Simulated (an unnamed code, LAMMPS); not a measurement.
# A ladder of settings on liquid dimethyl carbonate at 300 K (108 atoms), part 2 of 4

One fixed geometry of liquid dimethyl carbonate at 300 K (108 atoms) is solved on a ladder of settings. A setting counts as converged where the r.m.s. difference of forces stays under 1 % of the r.m.s. force.

unnamed code; Kohn-Sham DFT, PBE+D4, PAW (set soft_2), plane waves.

The cell: 27 C, 27 O and 54 H. The network of contacts between molecules at the start is that of the classical potential that made the cell. The density was typed from a rule of thumb and may lie off the real one at this temperature. Only the Γ point is sampled in the main run, in a cell whose shortest periodic width is 11 Å.

So far. Step 4 (K-mesh 2×2×2): Forces differ from the reference by 1.2 meV/Å r.m.s., 0.14 % of their size, well within a tolerance of 1 %; the energy by -0.15 meV/atom. It took 93 s and 10 cycles; the reference's time can't be set against it, since the two runs asked for unlike analyses.

### 5. Cutoff 500 eV

The basis is enlarged, to see how much basis error the reference still holds. It goes from 420 to 500 eV.

input.yaml

```yaml
crystal:
  lattice:
    - [10.78542, 0.0, 0.0]
    - [0.0, 10.78542, 0.0]
    - [0.0, 0.0, 10.78542]
  atoms:
    [... the 108 atom lines of step 3 ...]
kpoints:
  mp_grid: { grid: [1, 1, 1] }
hamiltonian:
  xc: pbe
  dispersion: d4
scf:
  occupations: { method: fixed }
output:
  forces: true
  stress: true
  populations: intrinsic
  dos:
    method: { smearing: { sigma: 0.15 } }
    de: 0.1
    projected: { site_lists: { C: [C], H: [H], O: [O] } }
  eigenvalues: true
basis:
  ecutwfc: "500 eV"
```

Command:

```sh
$ dft run input.yaml --threads 4 --pin off --max-ram 8192MiB --backend cpu --events-out ev --progress --plain --runs-dir out
```

Numbers of over 12 decimals in the logs are rounded to 6 here.

The log of the run:

```text
[...]
Crystal: 108 atoms, lattice volume = 1254.617 Å³
Basis set: ecut = 500 eV, 31799 PW (Γ), exchange–correlation on 160×160×160 points (8 copies of the dense FFT grid, shifted against one another)
Bands: 270, of which v1, the nominal top of the filled ones, is band 162 counted from 1 (161 counted from 0)
Symmetry: 1 space group operations
[...]
k-points: 1
[...]
SCF iter   1: F=—  HF=-22946.822669 eV  |F-HF|=—  |Δ(HF+E_count)|=         —  Δρ=4.53e-3  dr2=2.40e-1  ethr=1.77e-3  ⟨swp⟩=5.0  Hψ=940  notcnv=0  defer=104
[...]
SCF iter   9: F=—  HF=-22946.795530 eV  |F-HF|=—  |Δ(HF+E_count)|=   2.24e-7  Δρ=3.82e-6  dr2=1.82e-7  ethr=6.54e-10  ⟨swp⟩=2.0  Hψ=327  notcnv=0  defer=103
SCF iter  10: F=-22946.795530 eV  HF=-22946.795530 eV  |F-HF|=9.34e-9  |Δ(HF+E_count)|=   1.15e-8  Δρ=1.67e-6  dr2=3.14e-8  ethr=3.09e-11  ⟨swp⟩=18.0  Hψ=1902  notcnv=0
SCF 1 converged in 10 iterations: F = -22946.795530 eV  dr2 = 3.14e-8
[...]
SCF converged after 10 iterations
Free energy (F): -22946.795530 eV
[...]
Internal energy: -22946.795530 eV  (E = F + TS)
E sigma→0 (E₀):  -22946.795530 eV
Fermi energy:    -1.757942 eV
[...]
Σ components = -22946.795530   (vs F -22946.795530, Δ=0.00e0)
--- Forces (eV/Å), atoms counted from 1 ---
  atom   1  C      2.14845287     0.57725487     0.40743919
  atom   2  O     -0.35672980     0.70317990     0.26838669
  atom   3  C     -0.17988112    -0.02032072    -0.65674001
  atom   4  O      0.57134775     0.50789090    -0.15532837
[...]
atom 108  H      0.00051172    -0.71769827     0.93898483
  max |Σ_I F_I| component: 1.26e-4 eV/Å
--- Stress (GPa, compression-positive) ---
        1.080094       0.319375      -0.181556
        0.319373       0.028846       0.829652
       -0.181555       0.829652       1.468872
  P = ⅓ Tr σ = 0.8593 GPa (8.593 kbar)
--- Band table (eV) ---
[...]
--- intrinsic populations: 108 sites ---
  site symbol       q [e]
     0      C      4.2996
     1      O      6.3097
     2      C      3.3705
[...]
107      H      0.8311
  spilling = -0.000000 (of n_electrons = 324.000000)
```

Elapsed: 14 s, on 4 threads of Arm Neoverse V2, shared host; peak memory 1.6 GiB.

Forces differ from the reference by 4.2 meV/Å r.m.s., 0.48 % of their size, within a tolerance of 1 %; the energy by -3.3 meV/atom.

### 6. Support functions low

With localised support functions most steps grow linearly with size, though the diagonalisation grows faster unless the density matrix is cut; this run measures error and cost at this size.

This step: Kohn-Sham DFT, PBE+D4, PAW (set soft_2), localised support functions (low) (unnamed code).

input.yaml, the sections that differ from step 5:

```yaml
scf:
  occupations: { method: fixed }
  eigensolver: { kind: { support_functions: { accuracy: low } } }
  max_iter: 150
output:
  forces: true
  stress: true
  populations: true
  dos:
    method: { smearing: { sigma: 0.08 } }
    de: 0.1
    projected: { site_lists: { C: [C], H: [H], O: [O] } }
  eigenvalues: true
# crystal, kpoints, hamiltonian: as in step 5
# basis: removed
```

The log of the run:

```text
Warning: scf.eigensolver.kind.support_functions: disabling space-group detection — the functions' gradient is summed over unrotated k-points, so no spatial operation reduces the k-mesh or symmetrises the density; time reversal is kept, so that k and −k are solved as one point where they differ and the mesh holds both, and exact exchange and, on two spinor components, a DFT+U term hold to it where the run has them: [...]
settings of this run that can trade accuracy for cost: scf.eigensolver.kind.support_functions; scf.eigensolver.kind.support_functions.accuracy: low [...]
[...]
Crystal: 108 atoms, lattice volume = 1254.617 Å³
Basis set: ecut = 420 eV, 24405 PW (Γ), exchange–correlation on 150×150×150 points (8 copies of the dense FFT grid, shifted against one another)
Bands: 195, of which v1, the nominal top of the filled ones, is band 162 counted from 1 (161 counted from 0)
Symmetry: 1 space group operations
k-points: 1
[...]
SCF iter   1: F=—  HF=-22978.852062 eV  |F-HF|=—  |Δ(HF+E_count)|=         —  Δρ=1.09e-1  dr2=1.50e2  ethr=1.00e-1
[...]
SCF iter  11: F=—  HF=-22946.942757 eV  |F-HF|=—  |Δ(HF+E_count)|=   1.47e-3  Δρ=3.65e-5  dr2=2.71e-5  ethr=7.49e-8  κ⁻¹=2.3e-5(r=7)
SCF iter  12: F=-22946.943889 eV  HF=-22946.943894 eV  |F-HF|=4.71e-6  |Δ(HF+E_count)|=   1.14e-3  Δρ=2.26e-5  dr2=9.89e-6  ethr=8.36e-9
SCF 1 converged in 12 iterations: F = -22946.955531 eV  dr2 = 9.89e-6
[...]
output.dos: on the support functions the solved levels are converged up to 7.060 eV from the Fermi level, so that the curves end at 6.592 eV, below the run's highest bands: a larger scf.n_extra_bands or scf.max_iter (beside forces or a stress its default or more) can extend them
SCF converged after 12 iterations
Stability not checked: this state was not tested for a lower state beside it, because the mixer in use, unlike msr1, does not test its closes by its own steps (another_mixer; see scf.mixing.algorithm and scf.lower_state_search)
Free energy (F): -22946.955531 eV
[...]
Internal energy: -22946.955531 eV  (E = F + TS)
E sigma→0 (E₀):  -22946.955531 eV
Fermi energy:    -1.758223 eV
[...]
Σ components = -22946.955531   (vs F -22946.955531, Δ=0.00e0)
--- Forces (eV/Å), atoms counted from 1 ---
  atom   1  C      2.14889791     0.57776507     0.40778034
  atom   2  O     -0.35926710     0.70225857     0.26845449
  atom   3  C     -0.18553392    -0.02518362    -0.65427429
  atom   4  O      0.58012059     0.51487672    -0.15914999
[...]
atom 108  H      0.00016517    -0.71975401     0.94034079
  max |Σ_I F_I| component: 2.38e-3 eV/Å
--- Stress (GPa, compression-positive) ---
        1.058981       0.318712      -0.180410
        0.318707       0.015360       0.829951
       -0.180408       0.829950       1.457876
  P = ⅓ Tr σ = 0.8441 GPa (8.441 kbar)
--- Band table (eV) ---
[...]
--- Löwdin populations: 108 sites ---
  site symbol       q [e]
     0      C      4.2150
     1      O      6.2512
     2      C      3.3270
[...]
107      H      0.8169
  spilling = 0.013878 (of n_electrons = 324.000000)
[...]
```

It took 77 s on 4 threads; peak memory 2.2 GiB.

The program notes that the band table was not solved further than the SCF left it and it switched symmetry off.

Keys that differ from the reference: support_functions.accuracy = "low" and scf.max_iter = 150.

Forces differ from the reference by 6.3 meV/Å r.m.s., 0.72 % of their size, within a tolerance of 1 %; the energy by -4.8 meV/atom and the pressure by -0.034 GPa. It took 77 s and 12 cycles; the reference's time can't be set against it, since the two runs asked for unlike analyses.

### 7. Support functions high

With localised support functions most steps grow linearly with size, though the diagonalisation grows faster unless the density matrix is cut; this run measures error and cost at this size.

This step: Kohn-Sham DFT, PBE+D4, PAW (set soft_2), localised support functions (high) (unnamed code).

input.yaml, the sections that differ from step 6:

```yaml
scf:
  occupations: { method: fixed }
  eigensolver: { kind: { support_functions: { accuracy: high } } }
  max_iter: 150
output:
  forces: true
  stress: true
  populations: true
  dos:
    method: { smearing: { sigma: 0.15 } }
    de: 0.1
    projected: { site_lists: { C: [C], H: [H], O: [O] } }
  eigenvalues: true
# crystal, kpoints, hamiltonian: as in step 6
```

The log of the run:

```text
Warning: scf.eigensolver.kind.support_functions: disabling space-group detection — the functions' gradient is summed over unrotated k-points, so no spatial operation reduces the k-mesh or symmetrises the density; time reversal is kept, so that k and −k are solved as one point where they differ and the mesh holds both, and exact exchange and, on two spinor components, a DFT+U term hold to it where the run has them: [...]
Warning: basis.ecutwfc = 631 eV, auto-derived: no grid that the accuracy of the support functions lays serves the files at the lower one that their records recommend; a deck with other species or settings can derive another value
settings of this run that can trade accuracy for cost: scf.eigensolver.kind.support_functions [...]
Engine: dft, aarch64-unknown-linux-gnu
Pseudopotentials: kind: paw
Pseudopotential: C, paw, valence charge 4, recommended cutoff 420 eV (normal), C.paw
Pseudopotential: O, paw, valence charge 6, recommended cutoff 420 eV (normal), O.paw
Pseudopotential: H, paw, valence charge 1, recommended cutoff 420 eV (normal), H.paw
[... 5 lines on functional and potentials left out ...]
Error: memory limit exceeded: the `scf loop` phase needs 8.70 GiB against the run's memory maximum of 8.00 GiB; largest carriers: support functions 6.00 GiB, kept support functions 0.97 GiB, density mixer 0.54 GiB, unmodelled-tail allowance 0.36 GiB, ion tables 0.31 GiB; [...]
with nothing else changed it takes a maximum of at least 8.71 GiB, with nothing to spare, and 9.58 GiB leaves up to a tenth: --max-ram 9.58GiB where that set the maximum, else more of the term that did, and with no share typed, where 9.58 GiB is over 0.88 of the host's memory or its container's limit, [...]
```

Wall time 4.9 s (4 threads); peak memory 0.54 GiB.

The run ended with an error.

The program's message: “Error: memory limit exceeded: the `scf loop` phase needs 8.70 GiB against the run's memory maximum of 8.00 GiB; largest carriers: support functions 6.00 GiB, kept support functions 0.97 GiB, density m …”

The refusal is over memory: the job needs 8.70 GiB where 8.00 GiB were allowed.

### 8. Support functions high

After the refusal for memory the run is tried again with basis.xc_grid typed, in the hope of saving memory. Against the reference, the basis becomes support functions and the exchange-correlation grid changes.

input.yaml, as its differences from that of step 7:

```diff
@@ -25 +25,3 @@
   eigenvalues: true
+basis:
+  xc_grid: 1
```

The log of the run:

```text
Warning: scf.eigensolver.kind.support_functions: disabling space-group detection — the functions' gradient is summed over unrotated k-points, so no spatial operation reduces the k-mesh or symmetrises the density; time reversal is kept, so that k and −k are solved as one point where they differ and the mesh holds both, and exact exchange and, on two spinor components, a DFT+U term hold to it where the run has them: [...]
Warning: basis.ecutwfc = 631 eV, auto-derived: no grid that the accuracy of the support functions lays serves the files at the lower one that their records recommend; a deck with other species or settings can derive another value
Warning: support functions under the default level of basis.xc_grid: at basis.xc_grid: 1 exchange and correlation are summed on fewer points, where forces can miss the bounds of the functions' level; take no difference of energies between a run at 1 and one at another level, and run at basis.xc_grid: [...]
settings of this run that can trade accuracy for cost: scf.eigensolver.kind.support_functions [...]
Engine: dft, aarch64-unknown-linux-gnu
Pseudopotentials: kind: paw
Pseudopotential: C, paw, valence charge 4, recommended cutoff 420 eV (normal), C.paw
Pseudopotential: O, paw, valence charge 6, recommended cutoff 420 eV (normal), O.paw
Pseudopotential: H, paw, valence charge 1, recommended cutoff 420 eV (normal), H.paw
[... 5 lines on functional and potentials left out ...]
Error: memory limit exceeded: the `scf loop` phase needs 8.66 GiB against the run's memory maximum of 8.00 GiB; largest carriers: support functions 6.00 GiB, kept support functions 0.97 GiB, density mixer 0.54 GiB, unmodelled-tail allowance 0.36 GiB, iteration grids 0.32 GiB; [...]
with nothing else changed it takes a maximum of at least 8.67 GiB, with nothing to spare, and 9.53 GiB leaves up to a tenth: --max-ram 9.53GiB where that set the maximum, else more of the term that did, and with no share typed, where 9.53 GiB is over 0.88 of the host's memory or its container's limit, [...]
```

The job ended after 4.8 s (4 threads; peak memory 0.54 GiB).

The run ended with an error.

The program's message: “Error: memory limit exceeded: the `scf loop` phase needs 8.66 GiB against the run's memory maximum of 8.00 GiB; largest carriers: support functions 6.00 GiB, kept support functions 0.97 GiB, density m …”

The refusal is over memory: the job needs 8.66 GiB where 8.00 GiB were allowed.

### 9. Cutoff 300 eV

The basis is cut, and this run measures the price in accuracy. It goes from 420 to 300 eV.

This step: Kohn-Sham DFT, PBE+D4, PAW (set soft_2), plane waves (unnamed code).

input.yaml, the sections that differ from step 8:

```yaml
scf:
  occupations: { method: fixed }
output:
  forces: true
  stress: true
  populations: true
  dos:
    method: { smearing: { sigma: 0.1 } }
    de: 0.1
    projected: { site_lists: { C: [C], H: [H], O: [O] } }
  eigenvalues: true
basis:
  ecutwfc: "300 eV"
# crystal, kpoints, hamiltonian: as in step 8
```

The log of the run:

```text
Warning: basis.ecutwfc = 300 eV is below the records' recommended 420 eV, and the density's cutoff is lower with it unless basis.ecutrho_ratio is high enough to keep the records' density cutoff: compare with a run at a higher cutoff
[...]
Crystal: 108 atoms, lattice volume = 1254.617 Å³
Basis set: ecut = 300 eV, 14795 PW (Γ), exchange–correlation on 128×128×128 points (8 copies of the dense FFT grid, shifted against one another)
Bands: 270, of which v1, the nominal top of the filled ones, is band 162 counted from 1 (161 counted from 0)
Symmetry: 1 space group operations
[...]
k-points: 1
[...]
SCF iter   1: F=—  HF=-22928.336855 eV  |F-HF|=—  |Δ(HF+E_count)|=         —  Δρ=1.33e-2  dr2=6.21e-1  ethr=1.77e-3  ⟨swp⟩=5.0  Hψ=936  notcnv=0  defer=105
[...]
SCF iter  10: F=-22928.367268 eV  HF=-22928.367268 eV  |F-HF|=9.41e-9  |Δ(HF+E_count)|=   4.84e-8  Δρ=2.01e-6  dr2=5.16e-8  ethr=3.09e-11  ⟨swp⟩=17.0  Hψ=1879  notcnv=0
SCF 1 converged in 10 iterations: F = -22928.367268 eV  dr2 = 5.16e-8
[...]
SCF converged after 10 iterations
Free energy (F): -22928.367268 eV
[...]
Internal energy: -22928.367268 eV  (E = F + TS)
E sigma→0 (E₀):  -22928.367268 eV
Fermi energy:    -1.749077 eV
[...]
--- Forces (eV/Å), atoms counted from 1 ---
  atom   1  C      2.12455170     0.44491559     0.42188086
  atom   2  O     -0.02584731     0.86395502     0.19414628
  atom   3  C     -0.28270105    -0.08859585    -0.58789330
  atom   4  O      0.32863720     0.31759138    -0.05134436
  atom   5  O      1.63158590    -0.99744587     0.31753205
  atom   6  C      0.28145738     0.33318662     1.03927782
  atom   7  H     -0.98504570     0.16882614     0.28472830
  atom   8  H      0.06078485     0.02308318     0.49411721
  atom   9  H     -1.18976910    -1.30105713    -0.94612872
  atom  10  H     -1.17518642    -0.43845546    -1.09830702
  atom  11  H     -0.12481422     0.52901797    -0.02609005
  atom  12  H     -0.12632827    -0.15093230     0.15347584
  atom  13  C     -1.13759374     1.71854980    -0.66359040
  atom  14  O      1.30877568    -0.46992783     0.40184427
[...]
atom 107  H      0.02272363    -0.62519973    -0.57242164
  atom 108  H      0.01068472    -0.60237940     0.85991510
  max |Σ_I F_I| component: 2.84e-4 eV/Å
--- Stress (GPa, compression-positive) ---
        2.348528       0.354990      -0.221993
        0.354989       0.940257       0.873057
       -0.221993       0.873057       2.334965
  P = ⅓ Tr σ = 1.8746 GPa (18.746 kbar)
--- Band table (eV) ---
[...]
--- Löwdin populations: 108 sites ---
  site symbol       q [e]
     0      C      4.2146
     1      O      6.2580
     2      C      3.3149
[...]
107      H      0.8163
  spilling = 0.013761 (of n_electrons = 324.000000)
```

It took 8.2 s on 4 threads; peak memory 0.89 GiB; 31 s of CPU time.

The program notes that the cutoff lies under the one recommended for these potentials.

Forces differ from the reference by 119 meV/Å r.m.s., 14 % of their size, far over a tolerance of 1 %; the energy by +167 meV/atom, the pressure by +1.00 GPa and the gap by -0.016 eV. The setting is coarser than the default on purpose.

### 10. Accuracy high

The program's preset is set to high. The cutoff stays at 420 eV, so this doesn't test the plane-wave basis.

input.yaml, as its differences from that of step 9:

```diff
@@ -23,3 +23,2 @@
   eigenvalues: true
-basis:
-  ecutwfc: "300 eV"
+accuracy: high
```

The log of the run:

```text
[...]
Crystal: 108 atoms, lattice volume = 1254.617 Å³
Basis set: ecut = 420 eV, 24405 PW (Γ), exchange–correlation on 180×180×180 points (8 copies of the dense FFT grid, shifted against one another)
Bands: 270, of which v1, the nominal top of the filled ones, is band 162 counted from 1 (161 counted from 0)
Symmetry: 1 space group operations
[...]
k-points: 1
[...]
SCF iter   1: F=—  HF=-22946.467336 eV  |F-HF|=—  |Δ(HF+E_count)|=         —  Δρ=4.43e-3  dr2=2.37e-1  ethr=1.77e-3  ⟨swp⟩=5.0  Hψ=940  notcnv=0  defer=104
[...]
SCF iter  11: F=—  HF=-22946.438569 eV  |F-HF|=—  |Δ(HF+E_count)|=   3.19e-9  Δρ=7.33e-7  dr2=6.30e-9  ethr=9.25e-12  ⟨swp⟩=2.0  Hψ=324  notcnv=0
SCF iter  12: F=-22946.438569 eV  HF=-22946.438569 eV  |F-HF|=1.78e-10  |Δ(HF+E_count)|=  1.67e-10  Δρ=2.23e-7  dr2=5.96e-10  ethr=1.00e-12  ⟨swp⟩=3.0  Hψ=816  notcnv=0
SCF 1 converged in 12 iterations: F = -22946.438569 eV  dr2 = 5.96e-10
[...]
SCF converged after 12 iterations
Free energy (F): -22946.438569 eV
[...]
Internal energy: -22946.438569 eV  (E = F + TS)
E sigma→0 (E₀):  -22946.438569 eV
Fermi energy:    -1.757628 eV
[...]
Σ components = -22946.438569   (vs F -22946.438569, Δ=0.00e0)
--- Forces (eV/Å), atoms counted from 1 ---
  atom   1  C      2.14808846     0.58533370     0.40552353
  atom   2  O     -0.35643455     0.70210127     0.26791518
  atom   3  C     -0.17725853    -0.01743986    -0.65764162
  atom   4  O      0.56878119     0.50550910    -0.15404542
[...]
atom 108  H      0.00078112    -0.71157095     0.93543247
  max |Σ_I F_I| component: 1.04e-5 eV/Å
--- Stress (GPa, compression-positive) ---
        1.099693       0.319168      -0.181355
        0.319167       0.046604       0.829421
       -0.181355       0.829420       1.486964
  P = ⅓ Tr σ = 0.8778 GPa (8.778 kbar)
--- Band table (eV) ---
[...]
--- Löwdin populations: 108 sites ---
  site symbol       q [e]
     0      C      4.2150
     1      O      6.2514
     2      C      3.3268
[...]
107      H      0.8169
  spilling = 0.013871 (of n_electrons = 324.000000)
```

Run time: 14 s. Hardware: 4 threads; peak memory 1.5 GiB.

Forces differ from the reference by 0.01 meV/Å r.m.s., 0.0012 % of their size, well within a tolerance of 1 %.

(Continued in part 3 of 4.)

[Logs are printed without paths, hosts, clocks, repeated set-up lines and the standing remarks that a program may print on its own settings, such as how far it seeks lower states.]

[Hosts, paths, dates, database ids (printed as entryN), source tags and the programs' standing remarks are cut or masked in the printed files.]
